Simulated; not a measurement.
**Band gap of WS2 (layered bulk) (P6_3/mmc) from density functionals to GW**

Aim: the gap of WS2 (layered bulk) (P6_3/mmc) at several levels of theory on one structure, with the time that each takes.

Main program and level: unnamed code; density functionals, hybrids and G0W0, plane waves, PAW.

This is a report of a sequence of runs, with most program output left out.

In doubt: masses and optical values from hybrid runs of this build are listed as unsure (step 6), which bears on the screening that GW takes from such a start.

## Step 1: Set-up

It takes space group P6_3/mmc (No. 194, hexagonal). The conventional cell has a = 3.115 Å, b = 3.115 Å, c = 11.777 Å, α = 90.00°, β = 90.00°, γ = 120.00°. Nearest to W lie 6 S at 2.39 Å. Nearest to S lie 3 W at 2.39 Å. Farther neighbours and most contacts between anions are not listed.

The structure was relaxed with PBEsol-D3(BJ). The runs that relaxed it are not among those shown. Spin-orbit coupling is left out unless a step names it.

The logs state that the PAW files were generated under PBE.

## Step 2: PBEsol on the 12×12×2 mesh

Levels along a band path and on the mesh show where this functional puts the band edges.

This step: DFT, PBEsol, plane waves, PAW; PAW set soft_1.

input.yaml

```yaml
crystal:
  lattice:
    - [3.1149875803, 0.0, 0.0]
    - [-1.5574937902, 2.697658377, 0.0]
    - [0.0, 0.0, 11.7767699793]
  atoms:
    - { symbol: W, position: [0.3333333333, 0.6666666667, 0.25] }
    - { symbol: S, position: [0.6666666667, 0.3333333333, 0.3835053407] }
    - { symbol: S, position: [0.6666666667, 0.3333333333, 0.1164946593] }
    - { symbol: W, position: [0.6666666667, 0.3333333333, 0.75] }
    - { symbol: S, position: [0.3333333333, 0.6666666667, 0.8835053407] }
    - { symbol: S, position: [0.3333333333, 0.6666666667, 0.6164946593] }
kpoints:
  mp_grid: { grid: [12, 12, 2] }
  band_path:
    path:
      - [[0.0, 0.0, 0.0], [0.5, 0.0, 0.0], [0.33333333, 0.33333333, 0.0], [0.0, 0.0, 0.0], [0.0, 0.0, 0.5], [0.5, 0.0, 0.5], [0.33333333, 0.33333333, 0.5], [0.0, 0.0, 0.5]]
      - [[0.5, 0.0, 0.5], [0.5, 0.0, 0.0]]
      - [[0.33333333, 0.33333333, 0.5], [0.33333333, 0.33333333, 0.0]]
    npoints: 10
hamiltonian:
  xc: pbesol
  pseudopotentials: { kind: paw, paw: { folder: soft_1 }, xc_functional: pbe }
scf:
  occupations: { method: fermi_dirac, width: 0.02 }
  n_extra_bands: 6
output:
  eigenvalues: true
  write_density: true
  write_potential: true
  elf: true
  volumetric_format: npy
```

On the command line:

```sh
$ dft run input.yaml --threads 3 --pin off --max-ram 92160MiB --backend cuda --events-out ev --progress --plain --runs-dir out --devices 1 --max-vram 13GiB
```

It took 7.8 s on 1 × NVIDIA H100 80GB HBM3 (shared by 6 runs) with 3 threads of AMD EPYC 7R13 (Zen 3), shared host; peak memory 0.91 GiB; 9.1 s of CPU time.

This step gave:

```
filled bands         : 26
gap                  : 0.6610 eV
valence top at       : Γ
conduction bottom at : k = (0.167, 0.167, 0.000)
least direct gap     : 1.922 eV
```

Over mesh and path the gap is 0.661 eV, from k = Γ to k = (0.167, 0.167, 0.000). The least direct gap found is 1.922 eV, at k = (0.333, 0.333, 0.000).

## Step 3: PBEsol+SOC on the 12×12×2 mesh

This run has two-component orbitals with spin-orbit coupling.

This step: DFT, PBEsol with spin-orbit coupling, plane waves, PAW; PAW set soft_1.

input.yaml

```yaml
crystal:
  lattice:
    - [3.1149875803, 0.0, 0.0]
    - [-1.5574937902, 2.697658377, 0.0]
    - [0.0, 0.0, 11.7767699793]
  atoms:
    - { symbol: W, position: [0.3333333333, 0.6666666667, 0.25] }
    - { symbol: S, position: [0.6666666667, 0.3333333333, 0.3835053407] }
    - { symbol: S, position: [0.6666666667, 0.3333333333, 0.1164946593] }
    - { symbol: W, position: [0.6666666667, 0.3333333333, 0.75] }
    - { symbol: S, position: [0.3333333333, 0.6666666667, 0.8835053407] }
    - { symbol: S, position: [0.3333333333, 0.6666666667, 0.6164946593] }
kpoints:
  mp_grid: { grid: [12, 12, 2] }
  band_path:
    path:
      - [0.0, 0.0, 0.0]
      - [0.5, 0.0, 0.0]
      - [0.33333333, 0.33333333, 0.0]
      - [0.0, 0.0, 0.5]
      - [0.5, 0.0, 0.5]
      - [0.33333333, 0.33333333, 0.5]
      - [0.1666666667, 0.1666666667, 0.0]
    npoints: 1
hamiltonian:
  xc: pbesol
  pseudopotentials: { kind: paw_fr, paw: { folder: soft_1 }, xc_functional: pbe }
scf:
  occupations: { method: fermi_dirac, width: 0.02 }
  n_extra_bands: 12
magnetization:
  noncollinear: true
  spin_orbit: true
output:
  eigenvalues: true
```

Elapsed: 15 s, on 1 × NVIDIA H100 80GB HBM3 (shared by 6 runs) with 3 threads; peak memory 0.93 GiB.

Numbers from this step:

| Quantity | Value |
| --- | --- |
| gap | 0.6244 eV |
| valence top at | Γ |
| conduction bottom at | k = (0.167, 0.167, 0.000) |
| least direct gap | 1.710 eV |

Over mesh and listed points the gap is 0.624 eV, from k = Γ to k = (0.167, 0.167, 0.000). The least direct gap found is 1.710 eV, at k = (0.333, 0.333, 0.000). PBEsol+SOC against PBEsol: 0.624 − 0.661 = −0.037 eV, with the same mesh, set of files (read in its fully relativistic form for the spin-orbit run) and cutoff, and both edges at the same k points. The spin-orbit run sees mesh and listed points alone, so its gap is an upper bound: the coupling can move an edge off these points, and the change over the zone, its sign included where it is small, is not known.

## Step 4: HSE06 on the 6×6×2 mesh

HSE06 mixes in a quarter of exact exchange at short range.

This step: DFT, HSE06, plane waves, PAW; PAW set soft_1.

input.yaml, the sections that differ from step 3:

```yaml
kpoints:
  mp_grid: { grid: [6, 6, 2] }
  band_path:
    path:
      - [0.0, 0.0, 0.0]
      - [0.5, 0.0, 0.0]
      - [0.33333333, 0.33333333, 0.0]
      - [0.0, 0.0, 0.5]
      - [0.5, 0.0, 0.5]
      - [0.33333333, 0.33333333, 0.5]
      - [0.1666666667, 0.1666666667, 0.0]
    npoints: 1
hamiltonian:
  xc: hse06
  pseudopotentials: { kind: paw, paw: { folder: soft_1 } }
scf:
  occupations: { method: fixed }
  n_extra_bands: 6
# crystal, output: as in step 3
# magnetization: removed
```

Wall time 16 s (1 × NVIDIA H100 80GB HBM3 (shared by 6 runs) with 3 threads); peak memory 1.3 GiB.

Numbers from this step:

- gap: 1.201 eV
- valence top at: Γ
- conduction bottom at: k = (0.167, 0.167, 0.000)
- least direct gap: 2.447 eV
- exact-exchange fraction: 0.25

Over mesh and listed points the gap is 1.201 eV, from k = Γ to k = (0.167, 0.167, 0.000). The least direct gap found is 2.447 eV, at k = (0.333, 0.333, 0.000). HSE06 against PBEsol: 1.201 − 0.661 = +0.540 eV. The runs also differ in mesh (12×12×2 and 6×6×2), so how much of this comes from the functional alone is not known.

## Step 5: G0W0@PBEsol, 9×9×2 mesh, 412 empty bands, screening to 150 eV, PAW set soft_1 files

G0W0 replaces the xc potential by a self-energy built once from the orbitals of the start. Levels are corrected in the window of bands that the input names, at points of the mesh.

This step: G0W0 on PBEsol, plane waves, PAW; PAW set soft_1.

input.yaml

```yaml
crystal:
  lattice:
    - [3.1149875803, 0.0, 0.0]
    - [-1.5574937902, 2.697658377, 0.0]
    - [0.0, 0.0, 11.7767699793]
  atoms:
    - { symbol: W, position: [0.3333333333, 0.6666666667, 0.25] }
    - { symbol: S, position: [0.6666666667, 0.3333333333, 0.3835053407] }
    - { symbol: S, position: [0.6666666667, 0.3333333333, 0.1164946593] }
    - { symbol: W, position: [0.6666666667, 0.3333333333, 0.75] }
    - { symbol: S, position: [0.3333333333, 0.6666666667, 0.8835053407] }
    - { symbol: S, position: [0.3333333333, 0.6666666667, 0.6164946593] }
kpoints:
  mp_grid: { grid: [9, 9, 2] }
hamiltonian:
  xc: pbesol
  pseudopotentials: { kind: paw, paw: { folder: soft_1 }, xc_functional: pbe }
scf:
  occupations: { method: fixed }
gw:
  n_empty_bands: 412
  ecut_chi: 150.0
  qp_bands: [v2, c2]
  qp_kpoints: band_edges
  screening: { model: contour_deformation }
```

Wall time 99 s (1 × NVIDIA H100 80GB HBM3 (shared by 6 runs) with 3 threads); peak memory 2.3 GiB.

Numbers from this step:

| Property | Result |
| --- | --- |
| bands summed | 438 |
| RPA ε∞ on this mesh (eigenvalues) | 7.809, 14.15, 14.15 |
| plane waves in the screening matrix | 413 |
| G0W0 gap over the corrected points | 1.197 eV |
| k of the valence top | 0, 0, 0 |
| k of the conduction bottom | 0.1111, 0.2222, 0 |
| starting gap on the mesh | 0.7871 eV |
| Z at the valence top | 0.7634 |
| Z at the conduction bottom | 0.7732 |
| least direct G0W0 gap over the corrected points | 2.383 eV |

Over 14 of 24 irreducible mesh points the G0W0 gap is 1.197 eV, from k = Γ to k = (0.111, 0.222, 0.000). The PBEsol gap of this run on the mesh is 0.787 eV. The two states that bound the G0W0 gap lie that far apart at the start, so the correction of the gap is 1.197 − 0.787 = +0.410 eV.

## Step 6: G0W0@HSE06, 9×9×2 mesh, 191 empty bands, screening to 90 eV, PAW set soft_1 files

This step: G0W0 on HSE06, plane waves, PAW; PAW set soft_1.

input.yaml, as its differences from that of step 5:

```diff
@@ -15,4 +15,4 @@
 hamiltonian:
-  xc: pbesol
-  pseudopotentials: { kind: paw, paw: { folder: soft_1 }, xc_functional: pbe }
+  xc: hse06
+  pseudopotentials: { kind: paw, paw: { folder: soft_1 } }
 scf:
@@ -20,4 +20,4 @@
 gw:
-  n_empty_bands: 412
-  ecut_chi: 150.0
+  n_empty_bands: 191
+  ecut_chi: 90
   qp_bands: [v2, c2]
```

It took 95 s on 1 × NVIDIA H100 80GB HBM3 (shared by 6 runs) with 3 threads; peak memory 2.1 GiB.

This step gave:

```yaml
bands_summed: 217
rpa_eps_infinity_on_this_mesh_eigenvalues: 6.157, 11.40, 11.40
plane_waves_in_the_screening_matrix: 205
g0w0_gap_over_the_corrected_points: 1.341 eV
k_of_the_valence_top: 0, 0, 0
k_of_the_conduction_bottom: 0.1111, 0.2222, 0
starting_gap_on_the_mesh: 1.335 eV
z_at_the_valence_top: 0.7908
z_at_the_conduction_bottom: 0.7977
least_direct_g0w0_gap_over_the_corrected_points: 2.542 eV
```

Over 14 of 24 irreducible mesh points the G0W0 gap is 1.341 eV, from k = Γ to k = (0.111, 0.222, 0.000). The HSE06 gap of this run on the mesh is 1.335 eV. The two states that bound the G0W0 gap lie that far apart at the start, so the correction of the gap is 1.341 − 1.335 = +0.006 eV. G0W0@HSE06 against G0W0@PBEsol with 438 bands: 1.341 − 1.197 = +0.144 eV. The runs also differ in empty bands (412 and 191) and screening cutoff (eV) (150.0 and 90), so how much of this comes from the start alone is not known.

## Step 7: Gap and time by level

Each gap is the least one over the points named; times are wall times on shared hosts, not benchmarks. A G0W0 time includes the run's own self-consistent start. Runs with listed points see these and the mesh alone, so an edge that moves elsewhere is missed. Rows marked * are further runs, not shown as steps, whose inputs differ from the G0W0 step on the same start in the columns given; solver thresholds can differ too.

```csv
level,mesh,"files, cutoff","bands summed, screening",points,gap (eV),valence top,conduction bottom,least direct gap (eV),time
PBEsol,12×12×2,"soft_1 PAW, 420 eV",-,mesh and path,0.661,Γ,"(0.167, 0.167, 0.000)",1.922,7.8 s
PBEsol+SOC,12×12×2,"soft_1 PAW, 420 eV",-,mesh and listed points,0.624,Γ,"(0.167, 0.167, 0.000)",1.710,15 s
HSE06,6×6×2,"soft_1 PAW, 420 eV",-,mesh and listed points,1.201,Γ,"(0.167, 0.167, 0.000)",2.447,16 s
G0W0@PBEsol*,9×9×2,"soft_1 PAW, 420 eV","130, 60 eV",14 of 24 irreducible mesh points,1.095,Γ,"(0.111, 0.222, 0.000)",2.401,29 s
G0W0@PBEsol,9×9×2,"soft_1 PAW, 420 eV","438, 150 eV",14 of 24 irreducible mesh points,1.197,Γ,"(0.111, 0.222, 0.000)",2.383,99 s
G0W0@HSE06,9×9×2,"soft_1 PAW, 420 eV","217, 90 eV",14 of 24 irreducible mesh points,1.341,Γ,"(0.111, 0.222, 0.000)",2.542,95 s
```

## Step 8: What came out

| Quantity | Value |
| --- | --- |
| PBEsol, over mesh and path | 0.661 eV |
| PBEsol+SOC, over mesh and listed points | 0.624 eV |
| HSE06, over mesh and listed points | 1.201 eV |
| G0W0@PBEsol (438 bands, 9×9×2), over 14 of 24 irreducible mesh points | 1.197 eV |
| G0W0@HSE06, over 14 of 24 irreducible mesh points | 1.341 eV |
| known limits | finite bands, screening cutoff and k mesh; no spin-orbit coupling in G0W0 |

**Reading.** The rows run from 0.624 eV (PBEsol+SOC) to 1.341 eV (G0W0@HSE06). They differ in mesh, bands and screening cutoff of G0W0 and the points over which the gap was sought as well as in level, so only pairs that share these are like for like. PBEsol+SOC against PBEsol: 0.624 − 0.661 = −0.037 eV, with the same mesh, set of files (read in its fully relativistic form for the spin-orbit run) and cutoff, and both edges at the same k points. The spin-orbit run sees mesh and listed points alone, so its gap is an upper bound: the coupling can move an edge off these points, and the change over the zone, its sign included where it is small, is not known. G0W0@PBEsol (438 bands, 9×9×2) moves the gap of its own start on the mesh by 1.197 − 0.787 = +0.410 eV, between the same two levels. Over mesh and path, PBEsol puts the conduction bottom at k = (0.167, 0.167, 0.000), where no G0W0 correction was computed. The G0W0 gap over the whole zone is therefore not known from this run; at its settings it can only be equal to or under the 1.197 eV found, and no correction is carried over from another point. For the start itself the gap is 0.661 eV over mesh and path and 0.787 eV on the mesh of the G0W0 run, in runs that differ in mesh (12×12×2 and 9×9×2). G0W0@HSE06 moves the gap of its own start on the mesh by 1.341 − 1.335 = +0.006 eV, between the same two levels. Over mesh and listed points, HSE06 puts the conduction bottom at k = (0.167, 0.167, 0.000), where no G0W0 correction was computed. The G0W0 gap over the whole zone is therefore not known from this run; at its settings it can only be equal to or under the 1.341 eV found, and no correction is carried over from another point. For the start itself the gap is 1.201 eV over mesh and listed points and 1.335 eV on the mesh of the G0W0 run, in runs that differ in mesh (6×6×2 and 9×9×2). What spin-orbit coupling does to the G0W0 levels was not computed, so no sum with the G0W0 gap is formed. For G0W0@PBEsol: from 130 bands and 60 eV to 438 bands and 150 eV the gap moves by 1.197 − 1.095 = +0.102 eV; bands and screening cutoff rise together, so their parts are not told apart. Two runs can't test a law of convergence, so the limit is not known. The other G0W0 rows are shown at one basis each (217 bands), so their distance from the limit is not known here. The G0W0 runs are scalar-relativistic. No pair of G0W0 runs that differ in the mesh alone is shown (9×9×2 is a supercell whose nearest images lie 24 Å apart), so the error from the mesh is not known here. G0W0 is shown with one set of atomic data (soft_1 PAW), so the error from the files is not known here.

[Paths, hosts, dates, memory and timing lines, banners, echoed tables and standing remarks are left out of the program output.]

[Logs are printed without paths, hosts, clocks, repeated set-up lines and the standing remarks that a program may print on its own settings, such as how far it seeks lower states.]

[Runs of the session that timed out or met a known fault of the program may be left out.]

[Cells called generated may have been cut or substituted from an entry of the Crystallography Open Database or the Materials Project.]

[Hosts, paths, dates, database ids (printed as entryN), source tags and the programs' standing remarks are cut or masked in the printed files.]

[Where an RPA ε∞ is given, it is that of the G0W0 mesh and is not shown converged in it. Names of k-points follow the symmetry that the program found, which can be lower than the space group named. Band edges on a path are those of the sampled points; other points can move an edge, and change direct to indirect where valleys lie close.]

[Hybrid gaps are those of their k-mesh and are not shown converged in it.]
